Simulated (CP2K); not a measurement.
**Inner-shell spectrum of 2-methylpyrrole**

Aim: the absorption lines of gas-phase 2-methylpyrrole (N K edge), atom by atom, and how they depend on functional, basis and the core-level correction.

Program: CP2K 2026.2. Level of theory: linear-response TDDFT with core-valence separation, all-electron GAPW. Results are calculated unless marked as measured.

## (1) The structure

Bond lengths: C1–C2 1.483 Å, C2–C3 1.381 Å, C3–C4 1.415 Å, C4–C5 1.376 Å, C2–N6 1.374 Å, C5–N6 1.370 Å, C1–H7 1.095 Å, C1–H8 1.095 Å, C1–H9 1.095 Å, C3–H10 1.083 Å, C4–H11 1.082 Å, C5–H12 1.082 Å, N6–H13 1.012 Å. Angles: C1–C2–C3 130.9°, C1–C2–N6 121.7°, C3–C2–N6 107.4°, C2–C1–H7 110.6°, C2–C1–H8 111.0°, C2–C1–H9 110.6°, H7–C1–H8 108.0°, H7–C1–H9 108.5°, H8–C1–H9 108.0°, C2–C3–C4 107.7°, C2–C3–H10 125.8°, C4–C3–H10 126.6°, C3–C4–C5 107.3°, C3–C4–H11 126.9°.

## (2) Relaxing the start structure

The start structure is a rough guess, built from the bonding pattern.

File run.inp:

```
&GLOBAL
  PROJECT mol
  RUN_TYPE GEO_OPT
  PRINT_LEVEL LOW
  PREFERRED_DIAG_LIBRARY SCALAPACK
&END GLOBAL
&MOTION
  &GEO_OPT
    OPTIMIZER BFGS
    MAX_ITER 60
    MAX_FORCE 6.0E-4
    MAX_DR 6.0E-3
    RMS_DR 3.0E-3
  &END GEO_OPT
&END MOTION
&FORCE_EVAL
  &DFT
    BASIS_SET_FILE_NAME BASIS_MOLOPT_UZH
    POTENTIAL_FILE_NAME POTENTIAL_UZH
    CHARGE 0
    &MGRID
      CUTOFF 320
      REL_CUTOFF 40
    &END MGRID
    &SCF
      EPS_SCF 1.0E-6
      MAX_SCF 60
    &END SCF
    &XC
      &XC_FUNCTIONAL PBE
      &END XC_FUNCTIONAL
    &END XC
  &END DFT
  &SUBSYS
    &CELL
      ABC 12 12 12
      PERIODIC XYZ
    &END CELL
    &TOPOLOGY
      &CENTER_COORDINATES
      &END CENTER_COORDINATES
    &END TOPOLOGY
    &COORD
      C     1.639600   -0.490400    0.881100
      C     0.401000   -0.141300    0.143600
      C     0.038200   -0.364200   -1.169600
      C    -1.257100    0.174800   -1.354300
      C    -1.651800    0.712500   -0.150800
      N    -0.640500    0.516700    0.752600
      H     2.126500    0.412100    1.264100
      H     2.350800   -1.009300    0.230400
      H     1.411600   -1.147500    1.726400
      H     0.642400   -0.862800   -1.916900
      H    -1.838400    0.170700   -2.267100
      H    -2.563400    1.216700    0.140200
      H    -0.658900    0.812000    1.720200
    &END COORD
    &KIND C
      BASIS_SET TZV2P-MOLOPT-PBE-GTH-q4
      POTENTIAL GTH-PBE-q4
    &END KIND
    &KIND N
      BASIS_SET TZV2P-MOLOPT-PBE-GTH-q5
      POTENTIAL GTH-PBE-q5
    &END KIND
    &KIND H
      BASIS_SET TZV2P-MOLOPT-PBE-GTH-q1
      POTENTIAL GTH-PBE-q1
    &END KIND
  &END SUBSYS
&END FORCE_EVAL
```

Command:

```bash
OMP_NUM_THREADS=2 cp2k.psmp -i run.inp -o run.out
```

Numbers of over 12 decimals in the logs are rounded to 6 here.

Log:

```text
 [... set-up and first SCF ...]
    16 DIIS/Diag.  0.43E-06    1.1     0.00000069       -42.5415557938 -4.48E-13
  *** SCF run converged in    16 steps ***
  Electronic density on regular grids:        -32.0000000001       -0.0000000001
  Core density on regular grids:               31.9999999977       -0.0000000023
  Total charge density on r-space grids:       -0.0000000024
  Total charge density g-space grids:          -0.0000000024
  Overlap energy of the core charge distribution:               3.03047e-06
[...]
Total charge density on r-space grids:       -0.0000000023
  Total charge density g-space grids:          -0.0000000023
  Overlap energy of the core charge distribution:               2.70327e-06
  Self energy of the core charge distribution:               -101.350217
  Core Hamiltonian energy:                                     31.747127
  Hartree energy:                                              40.824333
  Exchange-correlation energy:                                -13.763770
  Total energy:                                               -42.542524
 ENERGY| Total FORCE_EVAL ( QS ) energy [hartree]            -42.542524
```

It took 3.4 min on 2 threads of Arm Neoverse V2, shared host; peak memory 1 GiB.

The optimisation converged. Bond lengths (Å): C1–C2 1.494, C2–C3 1.387, C2–N6 1.382, C3–C4 1.427, C4–C5 1.382, C5–N6 1.383, C–H 1.084 to 1.101, N–H 1.013.

## (3) N K edge, PBEh(45%), aug-cc-pVDZ

One atom of each bonding pattern is excited: N6 (bonded to 2 C and H).

File run.inp:

```
&GLOBAL
  PROJECT mol
  RUN_TYPE ENERGY
  PRINT_LEVEL LOW
  PREFERRED_DIAG_LIBRARY SCALAPACK
&END GLOBAL
&FORCE_EVAL
  &DFT
    BASIS_SET_FILE_NAME EMSL_BASIS_SETS
    POTENTIAL_FILE_NAME POTENTIAL
    AUTO_BASIS RI_XAS MEDIUM
    CHARGE 0
    &MGRID
      CUTOFF 300
      REL_CUTOFF 50
      NGRIDS 5
    &END MGRID
    &QS
      METHOD GAPW
    &END QS
    &POISSON
      PERIODIC NONE
      PSOLVER WAVELET
    &END POISSON
    &SCF
      SCF_GUESS ATOMIC
      EPS_SCF 1.0E-07
      MAX_SCF 60
    &END SCF
    &XC
      &XC_FUNCTIONAL
        &HYB_GGA_XC_PBEH
          _BETA 0.45
        &END HYB_GGA_XC_PBEH
      &END XC_FUNCTIONAL
      &HF
        FRACTION 0.45
        &MEMORY
          MAX_MEMORY 4800
        &END MEMORY
      &END HF
    &END XC
    &XAS_TDP
      &DONOR_STATES
        DEFINE_EXCITED BY_INDEX
        ATOM_LIST 6
        STATE_TYPES 1s
        N_SEARCH 6
        LOCALIZE
      &END DONOR_STATES
      TAMM_DANCOFF T
      N_EXCITED 30
      GRID N 150 200
      &KERNEL
        RI_REGION 3
        &XC_FUNCTIONAL
          &HYB_GGA_XC_PBEH
            _BETA 0.45
          &END HYB_GGA_XC_PBEH
        &END XC_FUNCTIONAL
        &EXACT_EXCHANGE
          FRACTION 0.45
        &END EXACT_EXCHANGE
      &END KERNEL
    &END XAS_TDP
    &LOCALIZE
    &END LOCALIZE
  &END DFT
  &SUBSYS
    &CELL
      ABC 13 13 13
      PERIODIC NONE
    &END CELL
    &TOPOLOGY
      &CENTER_COORDINATES
      &END CENTER_COORDINATES
    &END TOPOLOGY
    &COORD
      C     1.651343   -0.481259    0.895840
      C     0.405330   -0.137476    0.147331
      C     0.040272   -0.363052   -1.171511
      C    -1.269558    0.169738   -1.366131
      C    -1.678539    0.710357   -0.161777
      N    -0.654493    0.516427    0.746558
      H     2.163678    0.412102    1.286147
      H     2.352001   -0.998689    0.229907
      H     1.453316   -1.148097    1.749844
      H     0.655884   -0.863988   -1.911644
      H    -1.847368    0.161019   -2.284156
      H    -2.595913    1.210894    0.124824
      H    -0.675951    0.812023    1.714767
    &END COORD
    &KIND C
      BASIS_SET aug-cc-pVDZ
      POTENTIAL ALL
    &END KIND
    &KIND N
      BASIS_SET aug-cc-pVDZ
      POTENTIAL ALL
    &END KIND
    &KIND H
      BASIS_SET aug-cc-pVDZ
      POTENTIAL ALL
    &END KIND
  &END SUBSYS
&END FORCE_EVAL
```

Log:

```text
[banner, memory and clock lines left out]
 [... set-up lines ...]
 [... banner ...]
 TOTAL NUMBERS AND MAXIMUM NUMBERS
  Total number of            - Atomic kinds:                                   3
                             - Atoms:                                         13
                             - Shell sets:                                    83
                             - Shells:                                        89
                             - Primitive Cartesian functions:                151
                             - Cartesian basis functions:                    213
                             - Spherical basis functions:                    201
  Maximum angular momentum of the orbital basis functions:                     2
 SCF PARAMETERS         Density guess:                                    ATOMIC
                        max_scf:                                              60
                        max_scf_history:                                       0
                        max_diis:                                              4
                        eps_scf:                                        1.00E-07
                        eps_scf_history:                                0.00E+00
                        eps_diis:                                       1.00E-01
                        eps_eigval:                                     1.00E-05
                        level_shift [a.u.]:                             0.000000
                        Mixing method:                           DIRECT_P_MIXING
                        No outer SCF
 Extrapolation method: initial_guess
 Number of electrons:                                                         44
 Number of occupied orbitals:                                                 22
 Number of molecular orbitals:                                                22
 Number of orbital functions:                                                201
 Number of independent orbital functions:                                    201
 SCF WAVEFUNCTION OPTIMIZATION
  Step     Update method      Time    Convergence         Total energy    Change
     1 P_Mix/Diag. 0.40E+00   15.6     1.60450243      -251.2220163656 -2.51E+02
     2 P_Mix/Diag. 0.40E+00    3.3     0.93554623      -250.1918420573  1.03E+00
     3 P_Mix/Diag. 0.40E+00    3.3     0.57109690      -249.7233321904  4.69E-01
     4 P_Mix/Diag. 0.40E+00    3.2     0.34902161      -249.5001261639  2.23E-01
     5 P_Mix/Diag. 0.40E+00    3.4     0.21279811      -249.3876990188  1.12E-01
     6 P_Mix/Diag. 0.40E+00    3.4     0.12920336      -249.3281928725  5.95E-02
     7 P_Mix/Diag. 0.40E+00    3.4     0.07807307      -249.2954360890  3.28E-02
     8 DIIS/Diag.  0.17E-02    3.3     0.04630823      -249.2768787172  1.86E-02
     9 DIIS/Diag.  0.96E-04    3.2     0.00022935      -249.2506912412  2.62E-02
    10 DIIS/Diag.  0.50E-04    3.2     0.00029307      -249.2506913081 -6.69E-08
    11 DIIS/Diag.  0.53E-04    3.2     0.00014703      -249.2506913211 -1.30E-08
    12 DIIS/Diag.  0.49E-05    3.2     0.00001525      -249.2506913266 -5.46E-09
    13 DIIS/Diag.  0.30E-05    3.2     0.00000242      -249.2506913267 -9.74E-11
    14 DIIS/Diag.  0.11E-05    3.2     0.00000153      -249.2506913267 -1.88E-11
    15 DIIS/Diag.  0.10E-05    3.3     0.00000045      -249.2506913267 -1.76E-12
    16 DIIS/Diag.  0.11E-06    3.3     0.00000013      -249.2506913267 -7.96E-13
    17 DIIS/Diag.  0.48E-07    3.2     0.00000007      -249.2506913267  1.14E-13
  *** SCF run converged in    17 steps ***
  Electronic density on regular grids:        -32.7756090414       11.2243909586
  Core density on regular grids:               44.0000000000       -0.0000000000
  Hard and soft densities (Lebedev):         -245.8261753908     -234.6017840869
  Total Rho_soft + Rho1_hard - Rho1_soft      -44.0000003452
  Total charge density (r-space):              -0.0000003452
  Total Rho_soft + Rho0_soft (g-space):        -0.0000004124
  Overlap energy of the core charge distribution:               9.4121e-06
  Self energy of the core charge distribution:               -203.236628
  Core Hamiltonian energy:                                    -40.600116
  Hartree energy:                                              79.842425
  Exchange-correlation energy:                                 -8.424295
  Hartree-Fock Exchange energy:                               -15.749516
  GAPW| Exc from hard and soft atomic rho1:                   -12.208289
  GAPW| local Eh = 1 center integrals:                        -48.874282
  Total energy:                                              -249.250691
  !===========================================================================!
  !                              XAS TDP                                      !
  !    Starting TDDFPT driven X-rays absorption spectroscopy calculations     !
  !===========================================================================!
  # Create and initialize the XAS_TDP environment
 LOCALIZE| The spread relative to a set of orbitals is computed
 LOCALIZE| Orbitals to be localized: Those with index between          1 and        6
 LOCALIZE| Spread defined by the Berry phase operator
 LOCALIZE| Optimal unitary transformation generated by Jacobi algorithm
  XAS_TDP| Reference calculation: Restricted Closed-Shell Kohn-Sham
  XAS_TDP| Tamm-Dancoff Approximation (TDA): On
  XAS_TDP| Transition Dipole Representation: VELOCITY
  XAS_TDP| EPS_PGF_XAS: 1.0E-05 (= EPS_PGF_ORB)
  XAS_TDP| EPS_FILTER: 1.0E-10
  XAS_TDP| Radial Grid(s) Info: Kind,  na,  nr
                                   N, 150, 200
  XAS_TDP| RI Region's Radius:  3.00 Ang
  XAS_TDP| XC Kernel Functional(s) used for the kernel:
 [... set-up lines ...]
  XAS_TDP| Exact Exchange Kernel: Yes
  EXACT_EXCHANGE| Scale: 0.450
  EXACT_EXCHANGE| Potential : Coulomb
  EXACT_EXCHANGE| EPS_SCREENING: 1.0E-08
  XAS_TDP| Overlap matrix occupation:  1.00
  # Localizing core orbitals for better identification
    Spread Functional     sum_in -w_i ln(|z_in|^2)    sum_in w_i(1-|z_in|^2)
                          sum_in w_i(1-|z_in|^2)/n
    Initial Spread (Berry) :                 0.7374058272        0.7361061478
                                             0.1226843580
    Localization by iterative Jacobi rotation
    Localization  for spin   1 converged in      2 iterations
    Spread Functional     sum_in -w_i ln(|z_in|^2)    sum_in w_i(1-|z_in|^2)
                          sum_in w_i(1-|z_in|^2)/n
    Total Spread (Berry) :                   0.5631202695        0.5625375814
                                             0.0937562636
  # Diagonalize localized MOs wrt the KS matrix in the subspace of each excited
    atom for better donor state identification.
  # Assign the relevant subset of the    6  lowest energy MOs to excited atoms
                    Associated    Associated        Distance to   MO spread (Ang^2)
  Spin  MO index    atom index     atom kind    MO center (Ang)   -w_i ln(|z_ij|^2)
     1         1             6             N          5.188E-06           1.985E-02
  # Integrating the xc kernel on the atomic grids ...
      Excited atom, natoms in RI_REGION:
                 6                   10
  # Computing the RI 3-center Coulomb integrals ...
  # Computing the RI 3-center Exchange integrals for batch    1(/   1) of 1 atoms of kind: N
  # Start of calculations for donor state of type 1s for atom   6 of kind N
    The following localized MO(s) have been associated with the donor state(s)
    based on the overlap with the components of a minimal STO basis:
                                             Spin   MO index     overlap(sum)
                                                1          1          0.99111
    The next best overlap for spin 1 is 0.00000 for MO with index    1
    Mulliken population analysis retricted to the associated MO(s) yields:
                                                  Spin  MO index     charge
                                                     1         1      0.991
    Calculations done:
    First singlet XAS excitation energy (eV):                398.321548
  !===========================================================================!
  !     End of TDDFPT driven X-rays absorption spectroscopy calculations      !
  !===========================================================================!
 ENERGY| Total FORCE_EVAL ( QS ) energy [hartree]           -249.250691
```

Run time: 75 s. Hardware: 2 threads; peak memory 2.1 GiB.

201 basis functions. The leading line of an atom is its first one with 35 % of the strongest within 2.5 eV of its lowest line over the strength cut. The first lines with a strength over 0.0015, states within 0.01 eV together:

```
                    atom  energy (eV)  states  strength, one atom
N6 (bonded to 2 C and H)       398.32       1              0.0325
                               398.91       1              0.0147
                               400.73       1              0.0019
                               402.04       1              0.0030
                               402.45       1              0.0022
                               402.71       1              0.0093
                               403.09       1              0.0039
```

On this uncorrected scale the thresholds (GW2X ionisation energy less its shift, from the run below) lie at N6 401.5 eV; lines above them are discretised continuum.

Broadened with Gaussians of full width 0.5 eV, alike atoms added (oscillator strength per eV; rows of zeros left out):

```
E (eV)    sum
397.75  0.002
398.00  0.020
398.25  0.058
398.50  0.047
398.75  0.029
399.00  0.026
399.25  0.008
399.50  0.001
400.25  0.001
400.50  0.005
400.75  0.007
401.00  0.005
401.25  0.003
401.50  0.004
401.75  0.005
402.00  0.008
402.25  0.010
402.50  0.018
402.75  0.023
403.00  0.023
403.25  0.041
403.50  0.043
403.75  0.019
404.00  0.010
404.25  0.023
404.50  0.034
404.75  0.029
405.00  0.021
```

## (4) GW2X correction, N K edge

Changed: GW2X switched on. The orbitals of the earlier run with this functional and basis are copied in, so most of the SCF is skipped.

Edit run.inp of step 3 so:

```diff
@@ -25,3 +25,3 @@
     &SCF
-      SCF_GUESS ATOMIC
+      SCF_GUESS RESTART
       EPS_SCF 1.0E-07
@@ -64,2 +64,4 @@
       &END KERNEL
+      &GW2X
+      &END GW2X
     &END XAS_TDP
```

Log:

```text
 [... SCF ...]
 Total energy:                                              -249.250691
 [...]
  # Start of calculations for donor state of type 1s for atom   6 of kind N
    The following localized MO(s) have been associated with the donor state(s)
    based on the overlap with the components of a minimal STO basis:
                                             Spin   MO index     overlap(sum)
                                                1          1          0.99111
    The next best overlap for spin 1 is 0.00000 for MO with index    1
    Mulliken population analysis retricted to the associated MO(s) yields:
                                                  Spin  MO index     charge
                                                     1         1      0.991
    - GW2X correction for donor MO with spin  1 and MO index    1:
                             iteration                convergence (eV)
                                     1                       14.367945
                                     2                        3.549343
                                     3                        0.076709
                                     4                        0.000030
      Final GW2X shift for this donor MO (eV):   4.772157
    Calculations done:
    First singlet XAS excitation energy (eV):                403.093706
    Ionization potentials for XPS (GW2X):                    406.309968
  !===========================================================================!
  !     End of TDDFPT driven X-rays absorption spectroscopy calculations      !
  !===========================================================================!
 ENERGY| Total FORCE_EVAL ( QS ) energy [hartree]           -247.867515
```

Run time: 25 s. Hardware: 2 threads; peak memory 2.2 GiB.

The closing ENERGY line (-247.868 Ha) differs from the SCF total energy (-249.251 Ha); it is printed after the GW2X step and isn't used here.

Against PBEh(45%) in aug-cc-pVDZ, the leading line moves by +4.77 eV, to 403.09 eV.

```
atom  GW2X shift (eV)  core ionisation energy (eV)  leading line (eV)  term value (eV)
  N6             4.77                       406.31             403.09             3.22
```

## (5) Another functional, N K edge

Changed: functional from PBEh(45%) to PBE0.

Edit run.inp of step 3 so:

```diff
@@ -32,3 +32,2 @@
         &HYB_GGA_XC_PBEH
-          _BETA 0.45
         &END HYB_GGA_XC_PBEH
@@ -36,3 +35,3 @@
       &HF
-        FRACTION 0.45
+        FRACTION 0.25
         &MEMORY
@@ -57,3 +56,2 @@
           &HYB_GGA_XC_PBEH
-            _BETA 0.45
           &END HYB_GGA_XC_PBEH
@@ -61,3 +59,3 @@
         &EXACT_EXCHANGE
-          FRACTION 0.45
+          FRACTION 0.25
         &END EXACT_EXCHANGE
```

Log:

```text
 [... SCF ...]
 Total energy:                                              -249.224647
 [...]
  # Start of calculations for donor state of type 1s for atom   6 of kind N
    The following localized MO(s) have been associated with the donor state(s)
    based on the overlap with the components of a minimal STO basis:
                                             Spin   MO index     overlap(sum)
                                                1          1          0.98932
    The next best overlap for spin 1 is 0.00000 for MO with index    1
    Mulliken population analysis retricted to the associated MO(s) yields:
                                                  Spin  MO index     charge
                                                     1         1      0.989
    Calculations done:
    First singlet XAS excitation energy (eV):                391.243862
  !===========================================================================!
  !     End of TDDFPT driven X-rays absorption spectroscopy calculations      !
  !===========================================================================!
 ENERGY| Total FORCE_EVAL ( QS ) energy [hartree]           -249.224647
```

Run time: 70 s. Hardware: 2 threads; peak memory 2.1 GiB; 2.1 min of CPU time.

Against PBEh(45%) in aug-cc-pVDZ, the leading line moves by -7.08 eV, to 391.24 eV; the strength of N6's goes from 0.0325 to 0.0248. The next line of N6 over the strength cut lies 0.13 eV higher, against 0.59.

(Part 1 of 2 ends here.)

[Banner, clock and machine lines of the logs are left out without a mark of their own.]

[Logs are printed without paths, hosts, clocks, repeated set-up lines and the standing remarks that a program may print on its own settings, such as how far it seeks lower states.]

[Hosts, paths, dates, database ids (printed as entryN), source tags and the programs' standing remarks are cut or masked in the printed files.]
